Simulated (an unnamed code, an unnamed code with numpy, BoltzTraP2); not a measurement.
## RbAgBr2 (invented, alpha-NaFeO2 type): electron mobility, acoustic against temperature, fitted and tested on a withheld row

System: RbAgBr2 (invented, alpha-NaFeO2 type), 1 Rb, 1 Ag and 2 Br in the cell, space group R-3m. Cell as run: a = 7.451, b = 7.451, c = 7.451 Å, angles 33.4, 33.4, 33.4°, 4 atoms. From the study “What limits the mobility in RbAgBr2 (invented, alpha-NaFeO2 type)”.

Method: DFT LDA, scalar-relativistic, plane waves, PAW (unnamed code). Settings shared by all rows: cutoff 420 eV. The relaxation-time mobilities include in-scattering, computed again from the inputs after a first pass without it. The continuum model cannot tell whether a carrier traps itself on a few atoms, as holes do in many halides and oxides. Two models stand side by side: the polaron model dresses the carrier and counts polar modes alone, while the relaxation-time model keeps the bare mass and adds acoustic and impurity scattering, so their mobilities need not agree. Hellwarth's formula also reads low where kT is well under the phonon energy, by about 3kT/2ħω. These are closed-form models on parabolic, isotropic bands, good for trends.

Models at n = N_ionised = 1e16 cm^-3; no intervalley or optical deformation scattering.

Results; the value marked ? is withheld:

| temperature (K) | electron mobility, acoustic (cm²/Vs) |
| --- | --- |
| 100 | 25200 |
| 150 | 13700 |
| 200 | 8930 |
| 300 | 4860 |
| 400 | 3160 |
| 500 | ? |
| 700 | 1360 |

**Question.** Choose a law, fit it, and give the withheld electron mobility, acoustic (temperature = 500 K).

**Law.** Phonon-limited mobilities often follow a power of the temperature over a limited range, a straight line of ln μ against ln T. Only rows from 200 K up are used. In symbols, ln μ = c0 + c1 ln T, with electron mobility, acoustic in cm²/Vs.

**Fit.** Least squares on 4 rows: the means are 5.88617 for ln T and 8.21487 for ln μ; the sums about the means are Sxx = 0.832076 and Sxy = -1.24985. So c1 = Sxy/Sxx = -1.5021 and c0 = 8.21487 − c1 × 5.88617 = 17.056.

| temperature (K) | ln T | ln μ | computed | fit | computed − fit |
| --- | --- | --- | --- | --- | --- |
| 200 | 5.2983 | 9.0972 | 8930 | 8932.2 | -2.2 |
| 300 | 5.7038 | 8.4888 | 4860 | 4857.7 | 2.3 |
| 400 | 5.9915 | 8.0583 | 3160 | 3153.2 | 6.8 |
| 700 | 6.5511 | 7.2152 | 1360 | 1360.5 | -0.5 |

The exponent is c1 = -1.5, so μ goes as T^-1.5 over this range. This recovers the T^(−3/2) law that the deformation-potential formula has built in.

**Prediction.** At temperature = 500 K, ln T = 6.2146, the fit gives ln μ = 7.7210, so the law predicts 2255.3 cm²/Vs. The computed value is 2260 cm²/Vs, 4.7 above the prediction (0.2 % of it). The row lies between fitted rows, so this is an interpolation.

Measured cost of this study's runs, whether or not they are used above (LDA, RbAgBr2, 4 atoms), all on 2 threads of AMD EPYC 9R45 (Zen 5), shared host:

| program | run | k-mesh | cutoff | dense mesh | runs | wall time |
| --- | --- | --- | --- | --- | --- | --- |
| unnamed code | SCF | 6×6×6 | 420 eV | – | 3 | 1.1 to 3.9 s each |
| unnamed code | cell relaxation | 6×6×6 | 420 eV | – | 1 | 6.6 s |
| unnamed code | cell relaxation | 9×9×9 | 420 eV | – | 2 | 6.3 to 8 s each |
| unnamed code | SCF | 9×9×9 | 420 eV | – | 1 | 1.9 s |
| unnamed code | SCF, dense-mesh levels and bands, from a saved state | 9×9×9 | 420 eV | 18×18×18 | 1 | 12 s |
| unnamed code | SCF and states at listed k-points, from a saved state | 9×9×9 | 420 eV | – | 1 | 4.6 s |
| BoltzTraP2 | BoltzTraP2 interpolation and integration | – | – | 18×18×18 | 1 | 3 s |
| unnamed code | relaxation of atoms and states at listed k-points | 6×6×6 | 420 eV | – | 6 | 2.1 to 5.9 s each |
| unnamed code | DFPT phonons | 9×9×9 | 420 eV | – | 1 | 3 min |

[Hosts, paths, dates, database ids (printed as entryN), source tags and the programs' standing remarks are cut or masked in the printed files.]
